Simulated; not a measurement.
**Pulling apart: H, between Co atomic chains**

Aim: conductance and force as the electrodes are drawn apart.

Main program and level: unnamed code; DFT PBE, plane waves, PAW; relaxation of a junction, electrodes held but for their tips, in the first sound run; inputs show where later runs differ.

Most raw output is cut from this account.

## (1) The structure

The cell holds 13 atoms: 12 Co and 1 H. Its edges and angles: a = 7.000 Å, b = 7.000 Å, c = 26.790 Å, α = 90.0°, β = 90.0°, γ = 90.0°. Electrodes: Co atomic chain; the apex atoms were set 3.140 Å apart. Regions: lower lead, 6 atoms (6 Co); bridge, 1 atom (1 H); upper lead, 6 atoms (6 Co). Vacuum lies along a and b. The structure is stacked along c, and the current runs across the ab planes.

As a file:

```cif
data_structure
_symmetry_space_group_name_H-M 'P 1'
_symmetry_Int_Tables_number 1
_cell_length_a 7.0000
_cell_length_b 7.0000
_cell_length_c 26.7900
_cell_angle_alpha 90.000
_cell_angle_beta 90.000
_cell_angle_gamma 90.000
_cell_volume 1312.71
loop_
_atom_site_label
_atom_site_type_symbol
_atom_site_fract_x
_atom_site_fract_y
_atom_site_fract_z
_atom_site_occupancy
Co1 Co 0.50000 0.50000 0.00000 1
Co2 Co 0.50000 0.50000 0.08025 1
Co3 Co 0.50000 0.50000 0.16051 1
Co4 Co 0.50000 0.50000 0.24076 1
Co5 Co 0.50000 0.50000 0.32102 1
Co6 Co 0.50000 0.50000 0.40127 1
H7 H 0.50000 0.50000 0.45987 1
Co8 Co 0.50000 0.50000 0.51848 1
Co9 Co 0.50000 0.50000 0.59873 1
Co10 Co 0.50000 0.50000 0.67898 1
Co11 Co 0.50000 0.50000 0.75924 1
Co12 Co 0.50000 0.50000 0.83949 1
Co13 Co 0.50000 0.50000 0.91975 1
```

## (2) Relaxing the junction, displacement 0 Å

The bridge and the electrodes' tips relax, while 8 atoms stay at the lead's spacing, so that the ends still repeat as a lead. The cutoff is set under the files' recommended one to save time.

File input.yaml:

```yaml
crystal:
  lattice:
    - [7.0, 0.0, 0.0]
    - [0.0, 7.0, 0.0]
    - [0.0, 0.0, 26.79]
  atoms:
    - { symbol: Co, position: [0.5, 0.5, 0.0], spin: 2.0 }
    - { symbol: Co, position: [0.5, 0.5, 0.080253826], spin: 2.0 }
    - { symbol: Co, position: [0.5, 0.5, 0.160507652], spin: 2.0 }
    - { symbol: Co, position: [0.5, 0.5, 0.240761478], spin: 2.0 }
    - { symbol: Co, position: [0.5, 0.5, 0.321015304], spin: 2.0 }
    - { symbol: Co, position: [0.5, 0.5, 0.40126913], spin: 2.0 }
    - { symbol: H, position: [0.5, 0.5, 0.459873087], spin: 0.4 }
    - { symbol: Co, position: [0.5, 0.5, 0.518477044], spin: 2.0 }
    - { symbol: Co, position: [0.5, 0.5, 0.59873087], spin: 2.0 }
    - { symbol: Co, position: [0.5, 0.5, 0.678984696], spin: 2.0 }
    - { symbol: Co, position: [0.5, 0.5, 0.759238522], spin: 2.0 }
    - { symbol: Co, position: [0.5, 0.5, 0.839492348], spin: 2.0 }
    - { symbol: Co, position: [0.5, 0.5, 0.919746174], spin: 2.0 }
magnetization:
  spin_polarized: true
kpoints:
  mp_grid: { grid: [1, 1, 1] }
scf:
  occupations: { method: fermi_dirac, width: 0.1 }
hamiltonian:
  xc: pbe
relax:
  constraints: [{ sites: [0, 1, 2, 3, 9, 10, 11, 12] }]
  f_tol: 0.07
  max_steps: 30
basis:
  ecutwfc: "340 eV"
```

Started as:

```console
> dft run input.yaml --threads 8 --pin off --max-ram 16384MiB --backend cpu --events-out ev --progress --plain --runs-dir out
```

The job ended after 14 s (8 threads of Arm Neoverse V2, shared host; peak memory 1.2 GiB).

Step by step:

```csv
step,energy less that of the first step (eV),largest force component (eV/Å)
1,0.0000,0.5871
2,-0.0186,0.3875
3,-0.0348,0.0728
4,-0.0353,0.0008
```

Forces are held to the 16 operations that the run works with; a distortion that breaks them can't arise in this run.

The atoms that moved most (Å):

```csv
atom,dx,dy,dz,length
Co9,0.000,0.000,-0.033,0.033
Co5,0.000,0.000,0.033,0.033
Co6,0.000,0.000,-0.029,0.029
Co8,0.000,0.000,0.029,0.029
```

Numbers from this step:

| Item | Value |
| --- | --- |
| energy at zero smearing | -61491.7138 eV |
| total moment | 26.37 μB |
| absolute moment | 26.96 μB |

Site moment by atom:

```csv
atom,site moment (μB)
Co1,2.01
Co2,2.03
Co3,2.02
Co4,1.99
Co5,2.06
Co6,1.69
H7,0.00
Co8,1.69
Co9,2.06
Co10,1.99
Co11,2.02
Co12,2.03
Co13,2.01
```

The largest force component on a free atom ends at 0.001 eV/Å, under the limit of 0.07. The apex atoms end 3.20 Å apart, and their nearest bridge atoms lie at 1.60 Å (Co–H) and 1.60 Å (Co–H).

## (3) Transmission between the leads, displacement 0 Å

This step: DFT PBE, plane waves, PAW; transmission of a junction between electrodes.

The cell is now read as a scatterer between two semi-infinite leads, named by two sites one period apart. The scattering states in its self-consistent potential are matched to the leads' states at each energy. One point across is taken, as for a wire in vacuum.

File input.yaml:

```yaml
crystal:
  lattice:
    - [7.0, 0.0, 0.0]
    - [0.0, 7.0, 0.0]
    - [0.0, 0.0, 26.79]
  atoms:
    - { symbol: Co, position: [0.5, 0.5, 0.0], spin: 2.0 }
    - { symbol: Co, position: [0.5, 0.5, 0.080253826], spin: 2.0 }
    - { symbol: Co, position: [0.5, 0.5, 0.160507652], spin: 2.0 }
    - { symbol: Co, position: [0.5, 0.5, 0.240761478], spin: 2.0 }
    - { symbol: Co, position: [0.5, 0.5, 0.322230552], spin: 2.06 }
    - { symbol: Co, position: [0.5, 0.5, 0.4001969972], spin: 1.69 }
    - { symbol: H, position: [0.5, 0.5, 0.459873087] }
    - { symbol: Co, position: [0.5, 0.5, 0.5195491768], spin: 1.69 }
    - { symbol: Co, position: [0.5, 0.5, 0.597515622], spin: 2.06 }
    - { symbol: Co, position: [0.5, 0.5, 0.678984696], spin: 2.0 }
    - { symbol: Co, position: [0.5, 0.5, 0.759238522], spin: 2.0 }
    - { symbol: Co, position: [0.5, 0.5, 0.839492348], spin: 2.0 }
    - { symbol: Co, position: [0.5, 0.5, 0.919746174], spin: 2.0 }
magnetization:
  spin_polarized: true
kpoints:
  mp_grid: { grid: [1, 1, 4] }
scf:
  occupations: { method: fermi_dirac, width: 0.05 }
hamiltonian:
  xc: pbe
output:
  transmission:
    leads: [[12, 0]]
    e_range: [-0.5, 0.5]
    de: 0.05
    kmesh: [1, 1]
    reduced_basis: true
  write_potential: true
  write_density: true
  volumetric_format: npy
basis:
  ecutwfc: "340 eV"
```

Wall time 4.7 min (8 threads); peak memory 4.1 GiB.

Numbers from this step:

| Property | Result |
| --- | --- |
| energy at zero smearing | -61492.0250 eV |
| total moment | 26.65 μB |
| absolute moment | 27.24 μB |
| transmission at the energy nearest the Fermi level, spin up | 0.5164 |
| transmission at the energy nearest the Fermi level, spin down | 0.8898 |
| channels at the energy nearest the Fermi level, spin up | 1 |
| channels at the energy nearest the Fermi level, spin down | 4 |
| step of the lead's Hamiltonian | 41.5 meV |

The transmission by energy, zero at the Fermi level:

```csv
energy (eV),spin up,spin down
-0.500,0.568,0.669
-0.450,0.563,0.691
-0.400,0.558,0.714
-0.350,0.552,0.738
-0.300,0.547,0.761
-0.250,0.541,0.784
-0.200,0.536,0.805
-0.150,0.531,0.825
-0.100,0.526,0.846
-0.050,0.521,0.867
0.000,0.516,0.890
0.050,0.512,0.917
0.100,0.509,0.949
0.150,0.506,0.987
0.200,0.503,1.03
0.250,0.501,1.09
0.300,0.499,1.15
0.350,0.498,1.22
0.400,0.497,1.28
0.450,0.497,1.35
0.500,0.496,1.39
```

The open channels of the lead by energy, zero at the Fermi level:

```csv
energy (eV),spin up,spin down
-0.500,1,5
-0.450,1,5
-0.400,1,5
-0.350,1,5
-0.300,1,5
-0.250,1,5
-0.200,1,5
-0.150,1,5
-0.100,1,5
-0.050,1,5
0.000,1,4
0.050,1,4
0.100,1,4
0.150,1,4
0.200,1,5
0.250,1,5
0.300,1,5
0.350,1,5
0.400,1,5
0.450,1,5
0.500,1,5
```

Site moment by atom:

```csv
atom,site moment (μB)
Co1,2.03
Co2,2.04
Co3,2.03
Co4,2.00
Co5,2.07
Co6,1.71
H7,-0.01
Co8,1.71
Co9,2.07
Co10,2.00
Co11,2.03
Co12,2.04
Co13,2.03
```

The transmission at the computed energy nearest the Fermi level is 0.516 and 0.890 for spin up and down, with 1 spin-up and 4 spin-down channels open in the lead. The lead's Hamiltonian steps by 41.5 meV, which the program calls too much for a lead.

## (4) Relaxing the junction, displacement 0.3 Å

This step: DFT PBE, plane waves, PAW; relaxation of a junction, electrodes held but for their tips.

The electrodes are moved to a displacement of 0.3 Å, starting from the last relaxed geometry, with the added length put in thirds behind each tip atom and into one gap between the tips; the free atoms then relax.

The cell differs from the one that the last finished run ended in (c 26.790 → 27.090 Å).

File input.yaml:

```yaml
crystal:
  lattice:
    - [7.0, 0.0, 0.0]
    - [0.0, 7.0, 0.0]
    - [0.0, 0.0, 27.09]
  atoms:
    - { symbol: Co, position: [0.5, 0.5, 0.0], spin: 2.01 }
    - { symbol: Co, position: [0.5, 0.5, 0.079365079], spin: 2.03 }
    - { symbol: Co, position: [0.5, 0.5, 0.158730159], spin: 2.02 }
    - { symbol: Co, position: [0.5, 0.5, 0.238095238], spin: 1.99 }
    - { symbol: Co, position: [0.5, 0.5, 0.318662107], spin: 2.06 }
    - { symbol: Co, position: [0.5, 0.5, 0.399456536], spin: 1.69 }
    - { symbol: H, position: [0.5, 0.5, 0.458471761] }
    - { symbol: Co, position: [0.5, 0.5, 0.521178385], spin: 1.69 }
    - { symbol: Co, position: [0.5, 0.5, 0.601972813], spin: 2.06 }
    - { symbol: Co, position: [0.5, 0.5, 0.682539683], spin: 1.99 }
    - { symbol: Co, position: [0.5, 0.5, 0.761904762], spin: 2.02 }
    - { symbol: Co, position: [0.5, 0.5, 0.841269841], spin: 2.03 }
    - { symbol: Co, position: [0.5, 0.5, 0.920634921], spin: 2.01 }
magnetization:
  spin_polarized: true
kpoints:
  mp_grid: { grid: [1, 1, 1] }
scf:
  occupations: { method: fermi_dirac, width: 0.1 }
hamiltonian:
  xc: pbe
relax:
  constraints: [{ sites: [0, 1, 2, 3, 9, 10, 11, 12] }]
  f_tol: 0.07
  max_steps: 30
basis:
  ecutwfc: "340 eV"
```

The job ended after 12 s (8 threads; peak memory 1.2 GiB; 82 s of CPU time).

Step by step:

```csv
step,energy less that of the first step (eV),largest force component (eV/Å)
1,0.0000,0.7007
2,-0.0326,0.5322
3,-0.0669,0.1503
4,-0.0681,0.0389
```

The run keeps the 8 symmetry operations that it works with, so distortions that break them were not tested.

The atoms that moved most (Å):

```csv
atom,dx,dy,dz,length
Co5,0.000,0.000,0.079,0.079
Co9,0.000,0.000,-0.078,0.078
H7,0.000,0.000,0.054,0.054
Co6,0.000,0.000,0.009,0.009
```

By hand: the energy changes by -0.0525 eV over 0.30 Å, a mean force of -0.175 eV/Å × 1.602 = -0.28 nN, on the relaxations' thin mesh.

The largest force component on a free atom ends at 0.039 eV/Å, under the limit of 0.07. The apex atoms end 3.29 Å apart, and their nearest bridge atoms lie at 1.64 Å (Co–H) and 1.64 Å (Co–H).

## (5) Transmission between the leads, displacement 0.3 Å

This step: DFT PBE, plane waves, PAW; transmission of a junction between electrodes.

The transmission is computed for this geometry in the same way.

File input.yaml:

```yaml
crystal:
  lattice:
    - [7.0, 0.0, 0.0]
    - [0.0, 7.0, 0.0]
    - [0.0, 0.0, 27.09]
  atoms:
    - { symbol: Co, position: [0.5, 0.5, 0.0], spin: 2.01 }
    - { symbol: Co, position: [0.5, 0.5, 0.079365079], spin: 2.03 }
    - { symbol: Co, position: [0.5, 0.5, 0.158730159], spin: 2.02 }
    - { symbol: Co, position: [0.5, 0.5, 0.238095238], spin: 1.99 }
    - { symbol: Co, position: [0.5, 0.5, 0.3215956238], spin: 2.08 }
    - { symbol: Co, position: [0.5, 0.5, 0.3998029486], spin: 1.75 }
    - { symbol: H, position: [0.5, 0.5, 0.4604491862] }
    - { symbol: Co, position: [0.5, 0.5, 0.5211060752], spin: 1.75 }
    - { symbol: Co, position: [0.5, 0.5, 0.5990884505], spin: 2.08 }
    - { symbol: Co, position: [0.5, 0.5, 0.682539683], spin: 1.99 }
    - { symbol: Co, position: [0.5, 0.5, 0.761904762], spin: 2.02 }
    - { symbol: Co, position: [0.5, 0.5, 0.841269841], spin: 2.03 }
    - { symbol: Co, position: [0.5, 0.5, 0.920634921], spin: 2.01 }
magnetization:
  spin_polarized: true
kpoints:
  mp_grid: { grid: [1, 1, 4] }
scf:
  occupations: { method: fermi_dirac, width: 0.05 }
hamiltonian:
  xc: pbe
output:
  transmission:
    leads: [[12, 0]]
    e_range: [-0.5, 0.5]
    de: 0.05
    kmesh: [1, 1]
    reduced_basis: true
  write_potential: true
  write_density: true
  volumetric_format: npy
basis:
  ecutwfc: "340 eV"
```

Elapsed: 4.2 min, on 8 threads; peak memory 3.6 GiB; 31 min of CPU time.

Numbers from this step:

| Item | Value |
| --- | --- |
| energy at zero smearing | -61492.0742 eV |
| total moment | 26.82 μB |
| absolute moment | 27.43 μB |
| transmission at the energy nearest the Fermi level, spin up | 0.5191 |
| transmission at the energy nearest the Fermi level, spin down | 0.8181 |
| step of the lead's Hamiltonian | 44.3 meV |

Transmission against energy, zero at the Fermi level:

```csv
energy (eV),spin up,spin down
-0.500,0.549,0.524
-0.450,0.546,0.538
-0.400,0.543,0.554
-0.350,0.540,0.574
-0.300,0.537,0.598
-0.250,0.534,0.625
-0.200,0.530,0.656
-0.150,0.527,0.691
-0.100,0.524,0.730
-0.050,0.522,0.772
0.000,0.519,0.818
0.050,0.517,0.870
0.100,0.515,0.928
0.150,0.513,0.995
0.200,0.512,1.07
0.250,0.511,1.16
0.300,0.510,1.25
0.350,0.510,1.34
0.400,0.509,1.43
0.450,0.509,1.49
0.500,0.509,1.52
```

Site moment by atom:

```csv
atom,site moment (μB)
Co1,2.03
Co2,2.04
Co3,2.04
Co4,2.01
Co5,2.10
Co6,1.77
H7,-0.01
Co8,1.77
Co9,2.10
Co10,2.01
Co11,2.04
Co12,2.04
Co13,2.03
```

The transmission at the computed energy nearest the Fermi level is 0.519 and 0.818 for spin up and down, with 1 spin-up and 4 spin-down channels open in the lead. The lead's Hamiltonian steps by 44.3 meV, which the program calls too much for a lead.

## (6) Relaxing the junction, displacement 0.6 Å

This step: DFT PBE, plane waves, PAW; relaxation of a junction, electrodes held but for their tips.

The electrodes are moved to a displacement of 0.6 Å, starting from the last relaxed geometry, with the added length put in thirds behind each tip atom and into one gap between the tips; the free atoms then relax.

The cell differs from the one that the last finished run ended in (c 27.090 → 27.390 Å).

File input.yaml:

```yaml
crystal:
  lattice:
    - [7.0, 0.0, 0.0]
    - [0.0, 7.0, 0.0]
    - [0.0, 0.0, 27.39]
  atoms:
    - { symbol: Co, position: [0.5, 0.5, 0.0], spin: 2.01 }
    - { symbol: Co, position: [0.5, 0.5, 0.078495801], spin: 2.03 }
    - { symbol: Co, position: [0.5, 0.5, 0.156991603], spin: 2.03 }
    - { symbol: Co, position: [0.5, 0.5, 0.235487404], spin: 2.01 }
    - { symbol: Co, position: [0.5, 0.5, 0.318073218], spin: 2.08 }
    - { symbol: Co, position: [0.5, 0.5, 0.399074913], spin: 1.75 }
    - { symbol: H, position: [0.5, 0.5, 0.459056899] }
    - { symbol: Co, position: [0.5, 0.5, 0.522700386], spin: 1.75 }
    - { symbol: Co, position: [0.5, 0.5, 0.603479596], spin: 2.08 }
    - { symbol: Co, position: [0.5, 0.5, 0.686016795], spin: 2.0 }
    - { symbol: Co, position: [0.5, 0.5, 0.764512596], spin: 2.03 }
    - { symbol: Co, position: [0.5, 0.5, 0.843008397], spin: 2.03 }
    - { symbol: Co, position: [0.5, 0.5, 0.921504199], spin: 2.01 }
magnetization:
  spin_polarized: true
kpoints:
  mp_grid: { grid: [1, 1, 1] }
scf:
  occupations: { method: fermi_dirac, width: 0.1 }
hamiltonian:
  xc: pbe
relax:
  constraints: [{ sites: [0, 1, 2, 3, 9, 10, 11, 12] }]
  f_tol: 0.07
  max_steps: 30
basis:
  ecutwfc: "340 eV"
```

Wall time 17 s (8 threads); peak memory 1.3 GiB; 2 min of CPU time.

The steps of the relaxation:

```csv
step,energy less that of the first step (eV),largest force component (eV/Å)
1,0.0000,0.6330
2,-0.0289,0.5000
3,-0.0648,0.2519
4,-0.0687,0.0127
5,-0.0687,0.0128
```

Forces are held to the 8 operations that the run works with; a distortion that breaks them can't arise in this run.

The atoms that moved most (Å):

```csv
atom,dx,dy,dz,length
Co9,0.000,0.000,-0.096,0.096
Co5,0.000,0.000,0.093,0.093
H7,0.000,0.000,0.046,0.046
Co8,0.000,0.000,-0.013,0.013
```

Final coordinates:

```cif
data_structure
_symmetry_space_group_name_H-M 'P 1'
_symmetry_Int_Tables_number 1
_cell_length_a 7.0000
_cell_length_b 7.0000
_cell_length_c 27.3900
_cell_angle_alpha 90.000
_cell_angle_beta 90.000
_cell_angle_gamma 90.000
_cell_volume 1342.11
loop_
_atom_site_label
_atom_site_type_symbol
_atom_site_fract_x
_atom_site_fract_y
_atom_site_fract_z
_atom_site_occupancy
Co1 Co 0.50000 0.50000 0.00000 1
Co2 Co 0.50000 0.50000 0.07850 1
Co3 Co 0.50000 0.50000 0.15699 1
Co4 Co 0.50000 0.50000 0.23549 1
Co5 Co 0.50000 0.50000 0.32148 1
Co6 Co 0.50000 0.50000 0.39924 1
H7 H 0.50000 0.50000 0.46072 1
Co8 Co 0.50000 0.50000 0.52221 1
Co9 Co 0.50000 0.50000 0.59998 1
Co10 Co 0.50000 0.50000 0.68602 1
Co11 Co 0.50000 0.50000 0.76451 1
Co12 Co 0.50000 0.50000 0.84301 1
Co13 Co 0.50000 0.50000 0.92150 1
```

The largest force component on a free atom ends at 0.013 eV/Å, under the limit of 0.07. The apex atoms end 3.37 Å apart, and their nearest bridge atoms lie at 1.68 Å (Co–H) and 1.68 Å (Co–H).

## (7) Transmission between the leads, displacement 0.6 Å

This step: DFT PBE, plane waves, PAW; transmission of a junction between electrodes.

File input.yaml:

```yaml
crystal:
  lattice:
    - [7.0, 0.0, 0.0]
    - [0.0, 7.0, 0.0]
    - [0.0, 0.0, 27.39]
  atoms:
    - { symbol: Co, position: [0.5, 0.5, 0.0], spin: 2.01 }
    - { symbol: Co, position: [0.5, 0.5, 0.078495801], spin: 2.03 }
    - { symbol: Co, position: [0.5, 0.5, 0.156991603], spin: 2.03 }
    - { symbol: Co, position: [0.5, 0.5, 0.235487404], spin: 2.01 }
    - { symbol: Co, position: [0.5, 0.5, 0.3214797451], spin: 2.11 }
    - { symbol: Co, position: [0.5, 0.5, 0.3992417792], spin: 1.81 }
    - { symbol: H, position: [0.5, 0.5, 0.4607246773] }
    - { symbol: Co, position: [0.5, 0.5, 0.5222112965], spin: 1.81 }
    - { symbol: Co, position: [0.5, 0.5, 0.5999822208], spin: 2.11 }
    - { symbol: Co, position: [0.5, 0.5, 0.686016795], spin: 2.0 }
    - { symbol: Co, position: [0.5, 0.5, 0.764512596], spin: 2.03 }
    - { symbol: Co, position: [0.5, 0.5, 0.843008397], spin: 2.03 }
    - { symbol: Co, position: [0.5, 0.5, 0.921504199], spin: 2.01 }
magnetization:
  spin_polarized: true
kpoints:
  mp_grid: { grid: [1, 1, 4] }
scf:
  occupations: { method: fermi_dirac, width: 0.05 }
hamiltonian:
  xc: pbe
output:
  transmission:
    leads: [[12, 0]]
    e_range: [-0.5, 0.5]
    de: 0.05
    kmesh: [1, 1]
    reduced_basis: true
  write_potential: true
  write_density: true
  volumetric_format: npy
basis:
  ecutwfc: "340 eV"
```

Run time: 4.8 min. Hardware: 8 threads; peak memory 3.6 GiB.

The transmission at the computed energy nearest the Fermi level is 0.521 and 0.741 for spin up and down, with 1 spin-up and 4 spin-down channels open in the lead. The lead's Hamiltonian steps by 46.4 meV, which the program calls too much for a lead.

(Continued in part 2 of 2.)

[Logs are printed without paths, hosts, clocks, repeated set-up lines and the standing remarks that a program may print on its own settings, such as how far it seeks lower states.]

[Hosts, paths, dates, database ids (printed as entryN), source tags and the programs' standing remarks are cut or masked in the printed files.]
